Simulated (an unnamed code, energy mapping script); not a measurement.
# VCl2O monolayer: J from the energies of magnetic orders

Wanted: the magnetic order of VCl2O monolayer, its couplings and an estimate of its ordering temperature, by LDA+U (0.64 eV).

Main program and level: unnamed code; LDA with U = 0.64 eV on V d, ortho-atomic projectors; plane waves, U on orthogonalised atomic orbitals unless named otherwise, collinear spin, no spin–orbit coupling.

**1. Starting point**

The cell holds 4 atoms: 1 V, 2 Cl and 1 O. Its edges and angles: a = 3.642 Å, b = 3.518 Å, c = 18.329 Å, α = 90.0°, β = 90.0°, γ = 90.0°. It derives from VCl2O. one layer cut from the bulk crystal, unrelaxed, 15 A of vacuum. Vacuum lies along c.

The cell comes from a database of computed structures, and need not be the one that the compound takes in experiment.

The U corrects the self-interaction that lets semilocal functionals spread d and f electrons too far. Its value here is typed, not computed.

**2. Probe run**

One run in the crystal's own cell, under LDA with U = 2.56 eV on V d, ortho-atomic projectors, shows which elements keep a moment. Transition or f elements with 0.3 μB or more enter the spin model; moments induced on other atoms do not.

Contents of input.yaml:

```yaml
crystal:
  lattice:
    - [3.64216, 0.0, 0.0]
    - [0.0, 3.517888, 0.0]
    - [0.0, 0.0, 18.329395]
  atoms:
    - { symbol: V, position: [0.5, 0.0, 0.5], spin: 2.0 }
    - { symbol: Cl, position: [0.5, 0.5, 0.409179] }
    - { symbol: Cl, position: [0.5, 0.5, 0.590821] }
    - { symbol: O, position: [0.0, 0.0, 0.5] }
magnetization:
  spin_polarized: true
kpoints:
  mp_grid: { grid: [7, 7, 1] }
hamiltonian:
  xc: lda
  hubbard:
    sites: [{ species: V, l: d, u_eff: 2.56 }]
    projectors: ortho-atomic
scf:
  occupations: { method: fermi_dirac, width: 0.05 }
output:
  eigenvalues: true
```

Launch:

```
$ dft run input.yaml --threads 4 --pin off --max-ram 8192MiB --backend cpu --events-out ev --progress --plain --runs-dir out
```

Numbers of over 12 decimals in the logs are rounded to 6 here.

Log:

```text
Engine: dft, aarch64-unknown-linux-gnu
Pseudopotentials: kind: paw
Pseudopotential: V, paw, valence charge 13, recommended cutoff 420 eV (normal), V.paw
Pseudopotential: Cl, paw, valence charge 7, recommended cutoff 420 eV (normal), Cl.paw
Pseudopotential: O, paw, valence charge 6, recommended cutoff 420 eV (normal), O.paw
Functional definition: SPW92
  exchange = slater_x
  correlation = pw_c
Crystal: 4 atoms, lattice volume = 234.849 Å³
Basis set: ecut = 420 eV, 4567 PW (Γ)
Bands: 22, of which v1, the nominal top of the filled ones, is band 17 counted from 1 (16 counted from 0)
Symmetry: 8 space group operations
Space group: Pmmm (ITA 47), of the structure as read, at distance tolerance 6.2e-5 Å
Magnetic group: BNS 47.249 (UNI 347), of the structure as read, at distance tolerance 6.2e-5 Å
k-points: 16 of 49
Non-local potential: V, projectors of the file, l = 0: 3, l = 1: 2, l = 2: 3, l = 3: 1
Non-local potential: Cl, projectors of the file, l = 0: 2, l = 1: 2, l = 2: 2
Non-local potential: O, projectors of the file, l = 0: 2, l = 1: 2, l = 2: 1
PAW form: soft (Blöchl's): semilocal exchange-correlation on the pseudo side does not see the compensation charge
PAW frozen core: V, regenerated for the run's functional, and the local potential with it (the file was generated under x = pbe(κ = 0.804, μ = 0.219515), c = pbe(β = 0.066725))
PAW frozen core: Cl, regenerated for the run's functional, and the local potential with it (the file was generated under x = pbe(κ = 0.804, μ = 0.219515), c = pbe(β = 0.066725))
PAW frozen core: O, regenerated for the run's functional, and the local potential with it (the file was generated under x = pbe(κ = 0.804, μ = 0.219515), c = pbe(β = 0.066725))
PAW one-centre angular grid: V, 590 points (default); XC on 64 Gauss nodes
PAW one-centre angular grid: Cl, 110 points (default); XC on 64 Gauss nodes
PAW one-centre angular grid: O, 110 points (default); XC on 64 Gauss nodes
Initial density: superposition of atomic densities (neutral atoms: chi_scale 0, normalization atom)
Starting moments: Σ|m| = 2 μB on 1 of 4 sites
Initial wavefunctions: pseudopotential atomic-orbital guess
Functional: x = slater, c = lda
SCF iter   1: F=—  HF=-5507.381233 eV  |F-HF|=—  |Δ(HF+E_count)|=         —  Δρ=4.85e-2 (↑4.85e-2 ↓3.19e-2)  dr2=1.39e1  dr2_m=8.05e-1  M=1.000 μB ∫|m|=1.416 μB  β_m=0.30  ethr=3.10e-3  ⟨swp⟩=7.9  Hψ=3829  notcnv=0
preconditioner: auto → none  [metal: Δε(μ)=0.026 eV  Ē_g=9.621 eV  σ=0.050 eV  W_gap=0.13  n_scr=30 (ndim 8)  ℏωp=11.6 eV  f_vac=0.650  D(μ)=2.37/eV (n_scr^D=6)  sad-step TF]
[...]
SCF iter  17: F=-5505.129787 eV  HF=-5505.129787 eV  |F-HF|=6.66e-8  |Δ(HF+E_count)|=   1.05e-8  Δρ=2.53e-6 (↑2.53e-6 ↓2.10e-6)  dr2=7.37e-8  dr2_m=1.59e-10  M=1.000 μB ∫|m|=1.447 μB  β_m=1.00  ethr=2.86e-11  ⟨swp⟩=1.0  Hψ=2158  notcnv=0  κ⁻¹=1.0e0(r=1)
iter 18 met the thresholds in force, and the SCF goes on: an eigenvalue changes by 16.64 meV, over its tolerance of 1.00 meV (output.eigenvalues, Limitations)
SCF iter  18: F=-5505.129787 eV  HF=-5505.129787 eV  |F-HF|=4.31e-8  |Δ(HF+E_count)|=   7.28e-9  Δρ=2.48e-6 (↑2.48e-6 ↓1.60e-6)  dr2=4.66e-8  dr2_m=4.51e-10  M=1.000 μB ∫|m|=1.447 μB  β_m=1.00  ethr=2.86e-11  ⟨swp⟩=1.0  Hψ=1993  notcnv=0  κ⁻¹=7.0e-2(r=2)
SCF iter  19: F=-5505.129787 eV  HF=-5505.129787 eV  |F-HF|=7.28e-11  |Δ(HF+E_count)|=   6.35e-9  Δρ=1.07e-7 (↑8.73e-8 ↓1.07e-7)  dr2=8.82e-11  dr2_m=6.53e-12  M=1.000 μB ∫|m|=1.447 μB  ethr=2.86e-11  ⟨swp⟩=1.0  Hψ=1935  notcnv=0
SCF 1 converged in 19 iterations: F = -5505.129787 eV  dr2 = 8.82e-11
[...]
SCF converged after 19 iterations
an eigenvalue changed by more than its tolerance at an iteration that met the thresholds in force, so the SCF went on 4 times, its first undamped step at iteration 16: the last check found none over its tolerance
Magnetization: 1.0000 μB (17.0000 up, 16.0000 down)
Absolute magnetization: 1.4467 μB (∫|ρ↑−ρ↓|, with the PAW one-centre terms)
Spin contamination: 0.0324 ħ² per cell (⟨S²⟩ above its minimum at these occupations)
Per-site moments (μB) at R_I (Å): [(0.850210, 0.7511955), (-0.030651, 0.998990), (-0.030651, 0.998990), (-0.122796, 0.7511955)]
Free energy (F): -5505.129787 eV
Harris-Foulkes:  -5505.129787 eV  (|F-HF|=7.28e-11)
Internal energy: -5505.129763 eV  (E = F + TS)
E sigma→0 (E₀):  -5505.129775 eV
Entropy (-TS):   -0.000024 eV (-0.006 meV/atom)
Fermi energy:    -3.620531 eV
--- Per-component energies (eV) ---
  E_band       = -617.289952
  E_kinetic    = 824.334991
  E_local      = -16552.000916  (includes V_loc(G=0)·N_el)
  E_nonlocal   = 65.416461
  E_hartree    = 7883.534834
  E_xc         = -410.119310
  E_vxc        = -496.365394  (∫ρ·V_xc dr)
  E_hubbard    = 2.143066  (on-site DFT+U / exact-exchange correction)
  E_vhub       = 0.018768  (the Hubbard potential's part of the band-sum identity)
  E_paw        = -2455.516590  (= ΣΔE_a)
  E_vpaw       = -225.767136  (= ΣTr[D̂ρ^β])
  E_aug_tail   = 0.002893  (compensation charges beyond the density's cutoff)
  E_ewald      = 5136.250753
  E_core_change = 0.824055  (= ΣΔE_core)
  E_smearing   = -0.000024  (= −TS)
  E_closure    = -0.000000  (closes the sum)
  Σ components = -5505.129787   (vs F -5505.129787, Δ=0.00e0)
--- Band table (eV; the first three rows and the last of 32) ---
  k-point 0 ↑: bands = [... 13 lower, -4.8869, -4.8651, -4.3672, -4.2625, -3.1781, -2.4984, -1.1628, -1.0360, ... 1 higher]
  k-point 1 ↑: bands = [... 13 lower, -5.0048, -4.6729, -4.4617, -4.1360, -3.0233, -2.6057, -1.2737, -1.0954, ... 1 higher]
  k-point 2 ↑: bands = [... 13 lower, -4.8512, -4.7170, -4.5449, -4.0843, -2.8990, -2.7559, -1.3312, -1.1048, ... 1 higher]
  k-point 15 ↓: bands = [... 13 lower, -5.7981, -5.4623, -4.6196, -0.6007, -0.3157, -0.2539, -0.2479, 1.3815, ... 1 higher]
Occupation matrices written to <dir>
```

The job ended after 6.1 s (4 threads of Arm Neoverse V2, shared host; peak memory 0.58 GiB; 21 s of CPU time).

Spin moment in the sphere by atom:

| atom | spin moment in the sphere (μB) |
| --- | --- |
| V1 | 0.850 |
| Cl2 | -0.031 |
| Cl3 | -0.031 |
| O4 | -0.123 |

The run ends ferromagnetic; V carries the moments.

**3. Seed run in the crystal's own cell**

A corrected shell can settle in several orbital fillings. One parallel run, with an occupation width a fifth wider than the orders use, therefore is to supply the occupation matrices. All orders start from them.

input.yaml, the sections that differ from step 2:

```yaml
kpoints:
  mp_grid: { grid: [8, 8, 1] }
hamiltonian:
  xc: lda
  hubbard:
    sites: [{ species: V, l: d, u_eff: 0.64 }]
    projectors: ortho-atomic
scf:
  occupations: { method: fermi_dirac, width: 0.06 }
# crystal, magnetization, output: as in step 2
```

Log:

```text
[...]
Crystal: 4 atoms, lattice volume = 234.849 Å³
Basis set: ecut = 420 eV, 4567 PW (Γ)
Bands: 22, of which v1, the nominal top of the filled ones, is band 17 counted from 1 (16 counted from 0)
Symmetry: 8 space group operations
[...]
k-points: 25 of 64
[...]
Starting moments: Σ|m| = 2 μB on 1 of 4 sites
[...]
SCF iter   1: F=—  HF=-5509.146731 eV  |F-HF|=—  |Δ(HF+E_count)|=         —  Δρ=4.85e-2 (↑4.85e-2 ↓3.03e-2)  dr2=1.27e1  dr2_m=9.01e-1  M=1.000 μB ∫|m|=1.252 μB  β_m=0.30  ethr=3.10e-3  ⟨swp⟩=8.1  Hψ=6056  notcnv=0
[...]
SCF iter  17: F=-5506.773774 eV  HF=-5506.773774 eV  |F-HF|=7.46e-11  |Δ(HF+E_count)|=   7.80e-9  Δρ=3.35e-7 (↑3.35e-7 ↓2.65e-7)  dr2=9.68e-11  dr2_m=1.62e-10  M=1.000 μB ∫|m|=1.360 μB  ethr=1.20e-11  ⟨swp⟩=1.2  Hψ=3452  notcnv=0
SCF 1 converged in 17 iterations: F = -5506.773774 eV  dr2 = 9.68e-11
[...]
SCF converged after 17 iterations
Magnetization: 1.0000 μB (17.0000 up, 16.0000 down)
Absolute magnetization: 1.3595 μB (∫|ρ↑−ρ↓|, with the PAW one-centre terms)
[...]
Per-site moments (μB) at R_I (Å): [(0.811075, 0.7511955), (-0.018245, 0.998990), (-0.018245, 0.998990), (-0.106234, 0.7511955)]
Free energy (F): -5506.773774 eV
[...]
Internal energy: -5506.757813 eV  (E = F + TS)
E sigma→0 (E₀):  -5506.765794 eV
Entropy (-TS):   -0.015960 eV (-3.990 meV/atom)
Fermi energy:    -3.112947 eV
[...]
--- Band table (eV; the first three rows and the last of 50) ---
  k-point 0 ↑: bands = [... 13 lower, -4.9025, -4.3844, -4.2693, -3.8522, -3.2279, -2.5325, -1.0182, -0.9837, ... 1 higher]
  k-point 1 ↑: bands = [... 13 lower, -4.8059, -4.7261, -4.4351, -3.4878, -3.0969, -2.6181, -1.2178, -0.9336, ... 1 higher]
  k-point 2 ↑: bands = [... 13 lower, -4.8439, -4.7771, -4.5619, -3.2244, -2.8587, -2.8530, -1.3484, -0.9189, ... 1 higher]
  k-point 24 ↓: bands = [... 13 lower, -5.9162, -5.5986, -4.6216, -1.1643, -0.3280, -0.2920, -0.2648, 1.4530, ... 1 higher]
Occupation matrices written to <dir>
```

The job ended after 8.2 s (4 threads; peak memory 0.64 GiB).

This step gave:

```yaml
final_state: ferromagnetic
electrons_in_the_corrected_shells: 3.407 e
largest_moment: 0.811 μB
```

**4. Order 1: parallel, cell A of 8 atoms**

The parallel order is the zero of energy for this cell and mesh.

Contents of input.yaml:

```yaml
crystal:
  lattice:
    - [3.64216, 3.517888, 0.0]
    - [0.0, 7.035776, 0.0]
    - [0.0, 0.0, 18.329395]
  atoms:
    - { symbol: V, position: [0.5, 0.75, 0.5], spin: 2.0 }
    - { symbol: V, position: [0.5, 0.25, 0.5], spin: 2.0 }
    - { symbol: Cl, position: [0.5, 0.0, 0.409179] }
    - { symbol: Cl, position: [0.5, 0.5, 0.409179] }
    - { symbol: Cl, position: [0.5, 0.0, 0.590821] }
    - { symbol: Cl, position: [0.5, 0.5, 0.590821] }
    - { symbol: O, position: [0.0, 0.0, 0.5] }
    - { symbol: O, position: [0.0, 0.5, 0.5] }
magnetization:
  spin_polarized: true
kpoints:
  mp_grid: { grid: [8, 8, 1] }
hamiltonian:
  xc: lda
  hubbard:
    sites:
      - { species: V, l: d, u_eff: 0.64 }
      - { site: 0, l: d, u_eff: 0.64, starting_ns: [{ spin: up, occupation_matrix: v1_major }, { spin: down, occupation_matrix: v1_minor }] }
      - { site: 1, l: d, u_eff: 0.64, starting_ns: [{ spin: up, occupation_matrix: v1_major }, { spin: down, occupation_matrix: v1_minor }] }
    projectors: ortho-atomic
    occupation_matrices:
      v1_major:
        matrix:
          - [0.795, 0.0, 0.0, 0.239, 0.0]
          - [0.0, 0.332, 0.0, 0.0, 0.0]
          - [0.0, 0.0, 0.328, 0.0, 0.0]
          - [0.239, 0.0, 0.0, 0.501, 0.0]
          - [0.0, 0.0, 0.0, 0.0, 0.328]
      v1_minor:
        matrix:
          - [0.135, 0.0, 0.0, -0.1, 0.0]
          - [0.0, 0.219, 0.0, 0.0, 0.0]
          - [0.0, 0.0, 0.278, 0.0, 0.0]
          - [-0.1, 0.0, 0.0, 0.266, 0.0]
          - [0.0, 0.0, 0.0, 0.0, 0.224]
scf:
  occupations: { method: fermi_dirac, width: 0.05 }
output:
  eigenvalues: true
  write_density: true
  write_potential: true
  elf: true
  volumetric_format: npy
```

Log:

```text
[...]
Crystal: 8 atoms, lattice volume = 469.698 Å³
Basis set: ecut = 420 eV, 9179 PW (Γ)
Bands: 43, of which v1, the nominal top of the filled ones, is band 33 counted from 1 (32 counted from 0)
Symmetry: 16 space group operations
[...]
k-points: 21 of 64
[...]
Starting moments: Σ|m| = 4 μB on 2 of 8 sites
[...]
SCF iter   1: F=—  HF=-11018.312257 eV  |F-HF|=—  |Δ(HF+E_count)|=         —  Δρ=4.91e-2 (↑4.91e-2 ↓3.01e-2)  dr2=2.48e1  dr2_m=1.92e0  M=2.000 μB ∫|m|=2.495 μB  β_m=0.30  ethr=3.10e-3  ⟨swp⟩=8.4  Hψ=7929  notcnv=0
[...]
SCF iter  16: F=-11013.538211 eV  HF=-11013.538211 eV  |F-HF|=4.17e-10  |Δ(HF+E_count)|=   7.83e-9  Δρ=2.24e-7 (↑2.24e-7 ↓1.95e-7)  dr2=5.32e-10  dr2_m=3.66e-11  M=2.000 μB ∫|m|=2.707 μB  ethr=5.87e-12  ⟨swp⟩=1.5  Hψ=5040  notcnv=0
SCF 1 converged in 16 iterations: F = -11013.538211 eV  dr2 = 5.32e-10
[...]
WARN: The output density's exchange-correlation potential varies sharply where the density is thin. Do not read a vacuum level from v_tot or v_xc, or from such a field of the output density. On a cell that repeats whose density bears no net charge and no dipole along the vacuum's axis use v_es (v_loc + v_h of the components); under efield.dipole_correction with no amplitude use v_es + v_field, which holds any externa [...]
SCF converged after 16 iterations
Magnetization: 2.0000 μB (34.0000 up, 32.0000 down)
Absolute magnetization: 2.7063 μB (∫|ρ↑−ρ↓|, with the PAW one-centre terms)
[...]
Per-site moments (μB) at R_I (Å): [(0.808724, 0.7511955), (0.808724, 0.7511955), (-0.018163, 0.998990), (-0.018163, 0.998990), (-0.018163, 0.998990), (-0.018163, 0.998990), (-0.103265, 0.7511955), (-0.103265, 0.7511955)]
Free energy (F): -11013.538211 eV
[...]
Internal energy: -11013.513776 eV  (E = F + TS)
E sigma→0 (E₀):  -11013.525994 eV
Entropy (-TS):   -0.024435 eV (-3.054 meV/atom)
Fermi energy:    -3.128017 eV
[...]
--- Specified on-site occupations, and those of the state reported ---
  electrons in the specified blocks: 6.8120 specified, 6.8114 found
  site 0 (l=d) ↑: largest change of an orbital's occupation 0.0110; electrons 2.2840 specified, 2.2821 found; spectral distance 0.0147
[...]
site 0 (l=d) ↓: largest change of an orbital's occupation 0.0010; electrons 1.1220 specified, 1.1237 found; spectral distance 0.0016
[...]
--- Band table (eV; the first three rows and the last of 42) ---
  k-point 0 ↑: bands = [... 29 lower, -4.5967, -4.3868, -4.2711, -3.8550, -3.2667, -3.2215, -2.5338, -1.0155, ... 6 higher]
  k-point 1 ↑: bands = [... 29 lower, -4.6323, -4.6030, -4.3960, -3.7110, -3.2525, -3.0328, -2.5320, -1.0752, ... 6 higher]
  k-point 2 ↑: bands = [... 29 lower, -4.6216, -4.5635, -4.3353, -3.5112, -3.2251, -2.6648, -2.4664, -1.2024, ... 6 higher]
  k-point 20 ↓: bands = [... 29 lower, -4.8115, -4.6783, -4.3544, -2.5680, -1.9845, -1.9202, -1.3025, -0.4395, ... 6 higher]
Occupation matrices written to <dir>
```

Wall time 33 s (4 threads); peak memory 1.6 GiB; 2.1 min of CPU time.

Spin moment in the sphere by atom:

| atom | spin moment in the sphere (μB) |
| --- | --- |
| V1 | 0.809 |
| V2 | 0.809 |
| Cl3 | -0.018 |
| Cl4 | -0.018 |
| Cl5 | -0.018 |
| Cl6 | -0.018 |
| O7 | -0.103 |
| O8 | -0.103 |

The run ends ferromagnetic.

Spin density in the cb plane at fractional x = 0.500, with atoms of V and Cl within 0.2 Å of it.

Ten even steps from '0' (0.0 e/Å³) to '9' (1.2 e/Å³), each cell a mean:
```
00000000000000000000000000000000000000000000
00000000000000000000001000000000000000000000
00000000000000000000025000000000000000000000
00000000000000000000379510000000000000000000
00000000000000000000157210000000000000000000
00000000000000000000013000000000000000000000
00000000000000000000000000000000000000000000
00000000000000000000000000000000000000000000
00000000000000000000000000000000000000000000
00000000000000000000001000000000000000000000
00000000000000000000025000000000000000000000
00000000000000000000379510000000000000000000
00000000000000000000157210000000000000000000
00000000000000000000013000000000000000000000
00000000000000000000000000000000000000000000
00000000000000000000000000000000000000000000
```
Columns run along c (18.3 Å), rows up along b (7.0 Å). Atoms in or near the plane, at fractional coordinates: V at (0.50, 0.75), V at (0.50, 0.25), Cl at (0.41, 0.00), Cl at (0.41, 0.50), Cl at (0.59, 0.00), Cl at (0.59, 0.50).

ELF in the cb plane at fractional x = 0.500, with atoms of V and Cl within 0.2 Å of it. It is the smooth field of the valence electrons, not physical close to the nuclei.

Ten even steps from '0' (0.00) to '9' (0.88), each cell a mean:
```
00000000000002589869831697799731000000000000
00000000000001368999522379998520000000000000
00000000000000124664267325653100000000000000
00000000000000000111688731100000000000000000
00000000000000001232478622321000000000000000
00000000000000247887245258876310000000000000
00000000000001489999721499998620000000000000
00000000000002699748831696599741000000000000
00000000000002589869831697799731000000000000
00000000000001368999522379998520000000000000
00000000000000124664267325653100000000000000
00000000000000000111688731100000000000000000
00000000000000001232478622321000000000000000
00000000000000247887245258876310000000000000
00000000000001489999721499998620000000000000
00000000000002699748831696599741000000000000
```
Columns run along c (18.3 Å), rows up along b (7.0 Å). Atoms in or near the plane, at fractional coordinates: V at (0.50, 0.75), V at (0.50, 0.25), Cl at (0.41, 0.00), Cl at (0.41, 0.50), Cl at (0.59, 0.00), Cl at (0.59, 0.50).

(Part 1 of 3 ends here.)

[Logs and program files are shortened in this print: banners, set-up blocks, solver, clock and traceback lines can be left out without a mark of their own.]

[Logs are printed without paths, hosts, clocks, repeated set-up lines and the standing remarks that a program may print on its own settings, such as how far it seeks lower states.]

[Hosts, paths, dates, database ids (printed as entryN), source tags and the programs' standing remarks are cut or masked in the printed files.]

[Where a cell is said to come from a database of computed structures, the database is the Materials Project.]
